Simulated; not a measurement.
# Simulated STM of Pb(100)-(3x1) missing row, part 2 of 3

What would an STM show on Pb(100)-(3x1) missing row at several biases?

Plane-wave DFT, PBE-D3(BJ), built-in PAW (the session's first sound run).

So far, work function, upper face (eV): step 2 (relaxing the slab) 3.74.

## 3. Images and spectra

This step: plane-wave DFT, PBE-D3(BJ), built-in PAW; Tersoff-Hamann images.

In the Tersoff-Hamann model the current follows the density of the states between the Fermi level and the bias, at the tip's place. That density is a faint tail, so the mesh is dense, empty bands are added and converged tightly, and narrow windows give the spectrum.

The input, input.yaml:

```yaml
crystal:
  lattice:
    - [10.5005357006, 0.0, 0.0]
    - [0.0, 3.5001785669, 0.0]
    - [0.0, 0.0, 24.425]
  atoms:
    - { symbol: Pb, position: [0.1666666667, 0.5, 0.3480040942] }
    - { symbol: Pb, position: [0.5000000017, 0.5, 0.3480040942] }
    - { symbol: Pb, position: [0.8333333317, 0.5, 0.3480040942] }
    - { symbol: Pb, position: [1.7e-09, 0.0, 0.4493346981] }
    - { symbol: Pb, position: [0.3333333317, 0.0, 0.4493346981] }
    - { symbol: Pb, position: [0.6666666667, 0.0, 0.4493346981] }
    - { symbol: Pb, position: [0.1666666667, 0.5, 0.5531412267] }
    - { symbol: Pb, position: [0.4943814728, 0.5, 0.5559708772] }
    - { symbol: Pb, position: [0.8389518605, 0.5, 0.5559708772] }
    - { symbol: Pb, position: [0.0063792159, 0.0, 0.6502406342] }
    - { symbol: Pb, position: [0.3269541175, 0.0, 0.6502406342] }
kpoints:
  mp_grid: { grid: [6, 18, 1] }
hamiltonian:
  xc: pbe
  dispersion: d3bj
scf:
  occupations: { method: fermi_dirac, width: 0.05 }
  convergence: { dr2_threshold: 1.0e-09 }
  n_extra_bands: 23
efield:
  axis: 3
  dipole_correction: true
  ramp_position: 0.97
  ramp_width: 0.06
output:
  band_densities:
    - { e_range: [-0.05, 0] }
    - { e_range: [-0.4, 0] }
    - { e_range: [-1.2, 0] }
    - { e_range: [0, 0.05] }
    - { e_range: [0, 0.4] }
    - { e_range: [0, 1.2] }
    - { e_range: [-2.0, -1.8] }
    - { e_range: [-1.8, -1.6] }
    - { e_range: [-1.6, -1.4] }
    - { e_range: [-1.4, -1.2] }
    - { e_range: [-1.2, -1.0] }
    - { e_range: [-1.0, -0.8] }
    - { e_range: [-0.8, -0.6] }
    - { e_range: [-0.6, -0.4] }
    - { e_range: [-0.4, -0.2] }
    - { e_range: [-0.2, 0.0] }
    - { e_range: [0.0, 0.2] }
    - { e_range: [0.2, 0.4] }
    - { e_range: [0.4, 0.6] }
    - { e_range: [0.6, 0.8] }
    - { e_range: [0.8, 1.0] }
    - { e_range: [1.0, 1.2] }
    - { e_range: [1.2, 1.4] }
    - { e_range: [1.4, 1.6] }
    - { e_range: [1.6, 1.8] }
    - { e_range: [1.8, 2.0] }
  band_residual_tolerance: 0.0001
  dos: { projected: true, e_range: [-5, 4] }
  write_potential: true
  write_density: true
  volumetric_format: npy
```

Started as:

```
$ dft run input.yaml --threads 4 --pin off --max-ram 6144MiB --backend cpu --events-out ev --progress --plain --runs-dir out
```

Numbers of over 12 decimals in the logs are rounded to 6 here.

The program printed:

```text
[...]
Crystal: 11 atoms, lattice volume = 897.710 Å³
Basis set: ecut = 420 eV, 17545 PW (Γ)
Bands: 100, of which v1, the nominal top of the filled ones, is band 77 counted from 1 (76 counted from 0)
Symmetry: 4 space group operations
[...]
k-points: 40 of 108
[...]
SCF iter   1: F=—  HF=-130972.251738 eV  |F-HF|=—  |Δ(HF+E_count)|=         —  Δρ=1.17e-3  dr2=4.23e-2  ethr=1.77e-3  p=-0.004 e·Å  D=-7.60e-4 V/Å  ΔV_dip=0.02 eV  dr2_dipole=2.59e-3  V_vac-E_F(+/−)=3.61/3.59 eV  ⟨swp⟩=6.5  Hψ=16247  notcnv=0  defer=221
[...]
SCF iter   9: F=-130972.251166 eV  HF=-130972.251166 eV  |F-HF|=2.62e-10  |Δ(HF+E_count)|=   1.31e-9  Δρ=2.77e-7  dr2=9.40e-10  ethr=1.00e-12  p=0.007 e·Å  D=1.37e-3 V/Å  ΔV_dip=-0.03 eV  dr2_dipole=5.47e-11  V_vac-E_F(+/−)=3.72/3.76 eV  ⟨swp⟩=16.9  Hψ=26690  notcnv=0
SCF 1 converged in 9 iterations: F = -130972.251166 eV  dr2 = 9.40e-10
[...]
SCF converged after 9 iterations
Free energy (F): -130972.251166 eV
[...]
Internal energy: -130972.210194 eV  (E = F + TS)
E sigma→0 (E₀):  -130972.230680 eV
Entropy (-TS):   -0.040972 eV (-3.725 meV/atom)
Fermi energy:    1.750904 eV
Dipole field:    D = 0.001368 V/Å  (p = 0.006785 e·Å, saw-weighted, corrected)
Work function:   Φ+ = 3.7218 eV   Φ− = 3.7552 eV
[...]
--- Band table (eV; the first three rows and the last of 40) ---
  k-point 0: bands = [... 73 lower, 0.9354, 1.2151, 1.6840, 2.3281, 3.2863, 3.3738, 3.4148, 4.2716, ... 19 higher]
  k-point 1: bands = [... 73 lower, 0.9571, 1.2447, 1.6787, 2.3413, 3.2688, 3.3106, 3.3967, 3.9021, ... 19 higher]
  k-point 2: bands = [... 73 lower, 0.9959, 1.3278, 1.6248, 2.3626, 2.8409, 3.1253, 3.2269, 3.4636, ... 19 higher]
  k-point 39: bands = [... 73 lower, -0.1423, -0.0857, 0.0066, 0.1255, 1.1084, 1.8456, 2.5343, 2.5707, ... 19 higher]
--- Band densities, each state counted as filled ---
  window                                       electrons  max residual (eV)  cut levels
  e_range: [-0.05, 0]                           0.370370             4.8e-6           0
  e_range: [-0.4, 0]                            2.240741             4.8e-6           0
  e_range: [-1.2, 0]                            7.166667             4.8e-6           0
  e_range: [0, 0.05]                            0.222222             6.1e-6           0
  e_range: [0, 0.4]                             2.407407             3.0e-5           0
  e_range: [0, 1.2]                             8.611111             3.5e-5           0
  e_range: [-2, -1.8]                           2.388889             2.8e-6           0
  e_range: [-1.8, -1.6]                         1.259259             2.8e-6           0
  e_range: [-1.6, -1.4]                         1.666667             2.9e-6           0
  e_range: [-1.4, -1.2]                         1.259259             2.9e-6           0
  e_range: [-1.2, -1]                           1.259259             3.0e-6           0
  e_range: [-1, -0.8]                           1.351852             2.4e-6           0
  e_range: [-0.8, -0.6]                         1.092593             2.4e-6           0
  e_range: [-0.6, -0.4]                         1.222222             2.8e-6           0
  e_range: [-0.4, -0.2]                         1.185185             2.7e-6           0
  e_range: [-0.2, 0]                            1.055556             4.8e-6           0
  e_range: [0, 0.2]                             0.962963             2.9e-5           0
  e_range: [0.2, 0.4]                           1.444444             3.0e-5           0
  e_range: [0.4, 0.6]                           1.833333             3.4e-5           0
  e_range: [0.6, 0.8]                           1.407407             3.5e-5           0
  e_range: [0.8, 1]                             1.444444             3.5e-5           0
  e_range: [1, 1.2]                             1.518519             3.2e-5           0
  e_range: [1.2, 1.4]                           1.574074             3.1e-5           0
  e_range: [1.4, 1.6]                           2.000000             3.4e-5           0
  e_range: [1.6, 1.8]                           1.759259             3.2e-5           0
  e_range: [1.8, 2]                             1.481481             2.7e-5           0
```

Wall time 1.9 min (4 threads of AMD EPYC 7R13 (Zen 3), shared host); peak memory 4.6 GiB.

This step gave:

```
energy at zero smearing        : -130972.2307 eV
work function, upper face      : 3.722 eV
work function, lower face      : 3.755 eV
dipole along the normal        : 0.006785 e·Å
decay constant at -0.05 V      : 1.048 Å⁻¹
decay constant at -0.4 V       : 1.078 Å⁻¹
decay constant at -1.2 V       : 1.095 Å⁻¹
decay constant at +0.05 V      : 1.118 Å⁻¹
decay constant at +0.4 V       : 1.046 Å⁻¹
decay constant at +1.2 V       : 0.9468 Å⁻¹
step between the vacuum levels : -0.03341 eV
```

Tip height over the top atom over a1 and a2. Constant current at the density 9.652e-08 e/Å^3, sample bias +0.05 V.

Values in Å, 12 rows by 16 columns, each cell a mean:
```
5.21 5.03 4.64 4.64 5.03 5.21 5.27 5.19 4.92 4.55 3.84 3.84 4.55 4.92 5.19 5.27
5.21 5.03 4.62 4.62 5.03 5.21 5.27 5.19 4.92 4.55 3.85 3.85 4.55 4.92 5.19 5.27
5.21 5.02 4.61 4.61 5.02 5.21 5.27 5.18 4.92 4.55 3.87 3.87 4.55 4.92 5.18 5.27
5.21 5.02 4.58 4.58 5.02 5.21 5.26 5.18 4.92 4.55 3.89 3.89 4.55 4.92 5.18 5.26
5.21 5.02 4.56 4.56 5.02 5.21 5.26 5.18 4.92 4.55 3.90 3.90 4.55 4.92 5.18 5.26
5.21 5.01 4.55 4.55 5.01 5.21 5.26 5.18 4.92 4.55 3.90 3.90 4.55 4.92 5.18 5.26
5.21 5.01 4.56 4.56 5.01 5.21 5.26 5.18 4.92 4.55 3.90 3.90 4.55 4.92 5.18 5.26
5.21 5.02 4.57 4.57 5.02 5.21 5.26 5.18 4.92 4.55 3.89 3.89 4.55 4.92 5.18 5.26
5.21 5.02 4.59 4.59 5.02 5.21 5.27 5.18 4.92 4.55 3.88 3.88 4.55 4.92 5.18 5.27
5.21 5.02 4.62 4.62 5.02 5.21 5.27 5.18 4.92 4.55 3.86 3.86 4.55 4.92 5.18 5.27
5.21 5.03 4.63 4.63 5.03 5.21 5.27 5.19 4.92 4.55 3.85 3.85 4.55 4.92 5.19 5.27
5.22 5.03 4.64 4.64 5.03 5.22 5.27 5.19 4.92 4.55 3.84 3.84 4.55 4.92 5.19 5.27
```
Columns: a1 from 0 to 0.958; rows upwards: a2 from 0 to 0.958.

Tip height over the top atom over a1 and a2. Constant current at the density 1.457e-05 e/Å^3, sample bias +1.2 V.

Ten even steps from '_' (4.43 Å) to '@' (5.17 Å):
```
@@@@@@@@@@@@@@@@@@@@@@%%**==::______::==**%%@@@@
@@@@@@@@@@@@@@@@@@@@@@%%**==::______::==**%%@@@@
@@@@@@@@@@@@@@@@@@@@@@%%**==::______::==**%%@@@@
@@@@@@@@@@@@@@@@@@@@@@%%**==::______::==**%%@@@@
@@@@@@@@@@@@@@@@@@@@@@%%**==::______::==**%%@@@@
@@@@@@@@%%@@@@@@@@@@@@##**==::______::==**##@@@@
@@@@@@@@%%@@@@@@@@@@%%##**==::______::==**##%%@@
@@@@@@@@%%@@@@@@@@@@%%##**==::______::==**##%%@@
@@@@@@%%%%%%@@@@@@@@%%##**==::______::==**##%%@@
@@@@@@%%%%%%@@@@@@@@%%##**==::______::==**##%%@@
@@@@@@%%%%%%@@@@@@@@%%##**==::______::==**##%%@@
@@@@@@%%%%%%@@@@@@@@%%##**==::______::==**##%%@@
@@@@@@%%%%%%@@@@@@@@%%##**==::______::==**##%%@@
@@@@@@%%%%%%@@@@@@@@%%##**==::______::==**##%%@@
@@@@@@%%%%%%@@@@@@@@%%##**==::______::==**##%%@@
@@@@@@@@%%@@@@@@@@@@%%##**==::______::==**##%%@@
@@@@@@@@%%@@@@@@@@@@%%##**==::______::==**##%%@@
@@@@@@@@%%@@@@@@@@@@@@##**==::______::==**##@@@@
@@@@@@@@@@@@@@@@@@@@@@%%**==::______::==**%%@@@@
@@@@@@@@@@@@@@@@@@@@@@%%**==::______::==**%%@@@@
@@@@@@@@@@@@@@@@@@@@@@%%**==::______::==**%%@@@@
@@@@@@@@@@@@@@@@@@@@@@%%**==::______::==**%%@@@@
@@@@@@@@@@@@@@@@@@@@@@%%**==::______::==**%%@@@@
@@@@@@@@@@@@@@@@@@@@@@%%**==::______::==**%%@@@@
```
Columns: a1 from 0 to 0.958; rows upwards: a2 from 0 to 0.958.

Tip height over the top atom over a1 and a2. Constant current at the density 2.779e-07 e/Å^3, sample bias -0.05 V.

Values in Å, 12 rows by 16 columns, each cell a mean:
```
5.23 5.16 5.04 5.04 5.16 5.23 5.21 5.09 4.79 4.38 3.65 3.65 4.38 4.79 5.09 5.21
5.23 5.16 5.04 5.04 5.16 5.23 5.21 5.09 4.79 4.37 3.61 3.61 4.37 4.79 5.09 5.21
5.22 5.16 5.04 5.04 5.16 5.22 5.20 5.08 4.78 4.36 3.56 3.56 4.36 4.78 5.08 5.20
5.22 5.15 5.04 5.04 5.15 5.22 5.20 5.08 4.77 4.34 3.48 3.48 4.34 4.77 5.08 5.20
5.22 5.15 5.03 5.03 5.15 5.22 5.20 5.08 4.77 4.33 3.41 3.41 4.33 4.77 5.08 5.20
5.22 5.15 5.03 5.03 5.15 5.22 5.20 5.08 4.76 4.32 3.38 3.38 4.32 4.76 5.08 5.20
5.22 5.15 5.03 5.03 5.15 5.22 5.20 5.08 4.76 4.32 3.39 3.39 4.32 4.76 5.08 5.20
5.22 5.15 5.04 5.04 5.15 5.22 5.20 5.08 4.77 4.33 3.45 3.45 4.33 4.77 5.08 5.20
5.22 5.15 5.04 5.04 5.15 5.22 5.20 5.08 4.78 4.35 3.52 3.52 4.35 4.78 5.08 5.20
5.23 5.16 5.04 5.04 5.16 5.23 5.20 5.09 4.78 4.36 3.59 3.59 4.36 4.78 5.09 5.20
5.23 5.16 5.04 5.04 5.16 5.23 5.21 5.09 4.79 4.37 3.63 3.63 4.37 4.79 5.09 5.21
5.23 5.16 5.05 5.05 5.16 5.23 5.21 5.09 4.79 4.38 3.66 3.66 4.38 4.79 5.09 5.21
```
Columns: a1 from 0 to 0.958; rows upwards: a2 from 0 to 0.958.

Tip height over the top atom over a1 and a2. Constant current at the density 4.857e-06 e/Å^3, sample bias -1.2 V.

Ten even steps from '_' (3.82 Å) to '@' (5.24 Å):
```
@@@@@@@@@@@@@@@@@@@@%%##**++--..__..--++**##%%@@
@@@@@@@@@@@@@@@@@@@@%%##**++--..__..--++**##%%@@
@@@@@@@@@@@@@@@@@@@@%%##**++--..__..--++**##%%@@
@@@@@@@@@@@@@@@@@@@@%%##**++--..__..--++**##%%@@
@@@@@@@@@@@@@@@@@@@@%%##**==--..__..--==**##%%@@
@@@@@@@@@@@@@@@@@@@@%%##**==--..__..--==**##%%@@
@@@@@@@@@@@@@@@@@@@@%%##**==::..__..::==**##%%@@
@@@@@@@@@@@@@@@@@@@@%%##**==::..__..::==**##%%@@
@@@@@@@@@@@@@@@@@@@@%%##**==::______::==**##%%@@
@@@@@@@@@@@@@@@@@@@@%%##**==::______::==**##%%@@
@@@@@@@@@@@@@@@@@@@@%%##**==::______::==**##%%@@
@@@@@@@@@@@@@@@@@@@@%%##**==::______::==**##%%@@
@@@@@@@@@@@@@@@@@@@@%%##**==::______::==**##%%@@
@@@@@@@@@@@@@@@@@@@@%%##**==::______::==**##%%@@
@@@@@@@@@@@@@@@@@@@@%%##**==::______::==**##%%@@
@@@@@@@@@@@@@@@@@@@@%%##**==::..__..::==**##%%@@
@@@@@@@@@@@@@@@@@@@@%%##**==::..__..::==**##%%@@
@@@@@@@@@@@@@@@@@@@@%%##**==--..__..--==**##%%@@
@@@@@@@@@@@@@@@@@@@@%%##**==--..__..--==**##%%@@
@@@@@@@@@@@@@@@@@@@@%%##**++--..__..--++**##%%@@
@@@@@@@@@@@@@@@@@@@@%%##**++--..__..--++**##%%@@
@@@@@@@@@@@@@@@@@@@@%%##**++--..__..--++**##%%@@
@@@@@@@@@@@@@@@@@@@@%%##**++--..__..--++**##%%@@
@@@@@@@@@@@@@@@@@@@@%%##**++--..__..--++**##%%@@
```
Columns: a1 from 0 to 0.958; rows upwards: a2 from 0 to 0.958.

Density over a1 and a2. Constant height 5 Å over the top atom, sample bias +1.2 V.

Values in units of 1e-5 e/Å³, 12 rows by 16 columns, each cell a mean:
```
2.0 1.9 1.8 1.8 1.9 2.0 1.9 1.6 1.2 0.8 0.6 0.6 0.8 1.2 1.6 1.9
2.0 1.9 1.8 1.8 1.9 2.0 1.9 1.6 1.2 0.8 0.6 0.6 0.8 1.2 1.6 1.9
2.0 1.9 1.8 1.8 1.9 2.0 1.9 1.6 1.1 0.8 0.6 0.6 0.8 1.1 1.6 1.9
1.9 1.9 1.7 1.7 1.9 1.9 1.8 1.6 1.1 0.8 0.6 0.6 0.8 1.1 1.6 1.8
1.9 1.8 1.7 1.7 1.8 1.9 1.8 1.6 1.1 0.8 0.6 0.6 0.8 1.1 1.6 1.8
1.9 1.8 1.7 1.7 1.8 1.9 1.8 1.6 1.1 0.8 0.6 0.6 0.8 1.1 1.6 1.8
1.9 1.8 1.7 1.7 1.8 1.9 1.8 1.6 1.1 0.8 0.6 0.6 0.8 1.1 1.6 1.8
1.9 1.8 1.7 1.7 1.8 1.9 1.8 1.6 1.1 0.8 0.6 0.6 0.8 1.1 1.6 1.8
2.0 1.9 1.7 1.7 1.9 2.0 1.9 1.6 1.1 0.8 0.6 0.6 0.8 1.1 1.6 1.9
2.0 1.9 1.8 1.8 1.9 2.0 1.9 1.6 1.1 0.8 0.6 0.6 0.8 1.1 1.6 1.9
2.0 1.9 1.8 1.8 1.9 2.0 1.9 1.6 1.2 0.8 0.6 0.6 0.8 1.2 1.6 1.9
2.0 1.9 1.8 1.8 1.9 2.0 1.9 1.6 1.2 0.8 0.6 0.6 0.8 1.2 1.6 1.9
```
Columns: a1 from 0 to 0.958; rows upwards: a2 from 0 to 0.958.

The local density of states 4 A over the top atom by energy, zero at the Fermi level; values in e/(Å³ eV):

| energy (eV) | mean over the cell | over Pb (atom 10) |
| --- | --- | --- |
| -1.90 | 1.4e-5 | 2.5e-5 |
| -1.70 | 3.8e-6 | 7.3e-6 |
| -1.50 | 1.3e-5 | 2.0e-5 |
| -1.30 | 1.5e-5 | 2.5e-5 |
| -1.10 | 1.6e-5 | 2.5e-5 |
| -0.90 | 6.4e-5 | 1.2e-4 |
| -0.70 | 4.7e-5 | 8.6e-5 |
| -0.50 | 4.3e-5 | 7.5e-5 |
| -0.30 | 3.0e-5 | 6.1e-5 |
| -0.10 | 2.5e-5 | 4.8e-5 |
| -0.03 | 4.7e-5 | 9.0e-5 |
| 0.03 | 1.8e-5 | 3.7e-5 |
| 0.10 | 2.1e-5 | 3.9e-5 |
| 0.30 | 3.3e-5 | 5.2e-5 |
| 0.50 | 9.9e-5 | 1.4e-4 |
| 0.70 | 8.9e-5 | 1.3e-4 |
| 0.90 | 7.6e-5 | 1.4e-4 |
| 1.10 | 1.8e-4 | 2.7e-4 |
| 1.30 | 2.9e-4 | 4.6e-4 |
| 1.50 | 3.4e-4 | 5.2e-4 |
| 1.70 | 2.5e-4 | 4.0e-4 |
| 1.90 | 2.5e-4 | 3.8e-4 |

States from -0.05 to 0 eV. Planar mean of the window's density against height over the top atom:

```
height over the top atom (Å)  planar mean of the window's density (e/Å³)
                        1.50                                      2.9e-4
                        1.75                                      2.0e-4
                        2.00                                      1.3e-4
                        2.25                                      8.0e-5
                        2.50                                      4.9e-5
                        2.75                                      3.0e-5
                        3.00                                      1.8e-5
                        3.25                                      1.1e-5
                        3.50                                      6.6e-6
                        3.75                                      3.9e-6
                        4.00                                      2.3e-6
                        4.25                                      1.4e-6
                        4.50                                      8.1e-7
                        4.75                                      4.8e-7
                        5.00                                      2.8e-7
                        5.25                                      1.6e-7
                        5.50                                      9.5e-8
                        5.75                                      5.5e-8
                        6.00                                      3.2e-8
                        6.25                                      1.9e-8
                        6.50                                      1.1e-8
                        6.75                                      6.5e-9
                        7.00                                      3.8e-9
```

Projected DOS per atom over height of the atomic layer and energy from the Fermi level. Layers: Pb3 Pb3 Pb3 Pb2 from below.

Ten even steps from '0' (0.00 states/eV) to '9' (0.95 states/eV), each cell a mean:
```
5777
6885
7976
8988
8779
7769
9669
8558
8568
6355
6345
7447
5558
7677
9998
5985
3553
2432
0000
0000
0000
0000
```
Columns: height of the atomic layer (Å) from 8.5 to 15.9 (not evenly spaced); rows upwards: energy from the Fermi level (eV) from -4.97 to 3.92.

Band density in the ca plane at fractional y = 0.500, with atoms of Pb within 0.2 Å of it.

Ten steps, logarithmic in the rise over the least value, from '0' (0.00 × 1e-3 Å⁻³) to '9' (4.15 × 1e-3 Å⁻³), each cell a mean:
```
01124567888776655434678876445556665432100000
01123567876665554345789876445555554432100000
00123467678545544446899875566555443321000000
00123456489757654456888888677654332211000000
00012345469878765556777688787654321100000000
00001235678898766555556667887653211000000000
00000124578887765555544578877543210000000000
00000001356666655555544567776543210000000000
00000012466777655555544577776543210000000000
00001134678898766555545678887643210000000000
00011245678888766555666677887653211000000000
00112345379867765556787788677654322110000000
00123456589646554456898886566654433211000000
00123567766455544346799876555555544321100000
01124567887766554435688876445556655432100000
01124567888876655434567776545556665432100000
01234567899987654444567776655556665432100000
01234567899998755444567777765445554322100000
01234567689899865444456777765433443221000000
01234555389889876543334675765332222211000000
01234566589889875544445786765433332211000000
01234567788998765444566777765444444321100000
01234567899987654444567777665455655432100000
01234567888887654434567776555556665432100000
```
Columns run along c (16.0 Å, from fractional 0.20 to 0.85 of the cell), rows up along a (10.5 Å). Atoms in or near the plane, at fractional coordinates: Pb at (0.35, 0.17), Pb at (0.35, 0.50), Pb at (0.35, 0.83), Pb at (0.55, 0.17), Pb at (0.56, 0.49), Pb at (0.56, 0.84).

Band density in the ca plane at fractional y = 0.500, with atoms of Pb within 0.2 Å of it.

Values in units of 1e-2 Å⁻³, 13 rows by 16 columns, each cell a mean:
```
0.0 0.1 0.4 0.7 0.7 0.4 0.3 0.9 1.4 0.6 0.5 0.4 0.2 0.0 0.0 0.0
0.0 0.1 0.6 0.8 0.7 0.5 0.3 1.4 1.5 0.7 0.6 0.2 0.1 0.0 0.0 0.0
0.0 0.1 0.7 0.9 0.9 0.7 0.3 0.9 0.9 1.0 0.7 0.1 0.0 0.0 0.0 0.0
0.0 0.1 0.4 0.7 0.8 0.6 0.3 0.3 0.7 1.1 0.5 0.1 0.0 0.0 0.0 0.0
0.0 0.1 0.3 0.5 0.6 0.6 0.3 0.3 0.7 1.0 0.5 0.1 0.0 0.0 0.0 0.0
0.0 0.1 0.6 0.8 0.9 0.7 0.3 0.6 0.7 1.0 0.6 0.1 0.0 0.0 0.0 0.0
0.0 0.1 0.7 1.1 0.8 0.6 0.3 1.2 1.4 0.9 0.7 0.2 0.1 0.0 0.0 0.0
0.0 0.1 0.5 0.6 0.7 0.4 0.3 1.2 1.5 0.6 0.5 0.3 0.2 0.0 0.0 0.0
0.0 0.1 0.4 0.9 0.9 0.4 0.3 0.5 0.8 0.5 0.4 0.5 0.3 0.1 0.0 0.0
0.0 0.1 0.6 1.1 1.3 0.7 0.3 0.3 0.5 0.4 0.4 0.4 0.2 0.0 0.0 0.0
0.0 0.2 0.8 1.5 1.2 0.9 0.3 0.4 0.6 0.5 0.3 0.2 0.1 0.0 0.0 0.0
0.0 0.1 0.7 1.1 1.2 0.8 0.3 0.3 0.6 0.5 0.3 0.2 0.1 0.0 0.0 0.0
0.0 0.1 0.5 1.2 1.1 0.5 0.3 0.3 0.6 0.4 0.4 0.5 0.3 0.1 0.0 0.0
```
Columns run along c (16.0 Å, from fractional 0.20 to 0.85 of the cell), rows up along a (10.5 Å). Atoms in or near the plane, at fractional coordinates: Pb at (0.35, 0.17), Pb at (0.35, 0.50), Pb at (0.35, 0.83), Pb at (0.55, 0.17), Pb at (0.56, 0.49), Pb at (0.56, 0.84).

[end of part 2 of 3]

[Logs are printed without paths, hosts, clocks, repeated set-up lines and the standing remarks that a program may print on its own settings, such as how far it seeks lower states.]

[Hosts, paths, dates, database ids (printed as entryN), source tags and the programs' standing remarks are cut or masked in the printed files.]
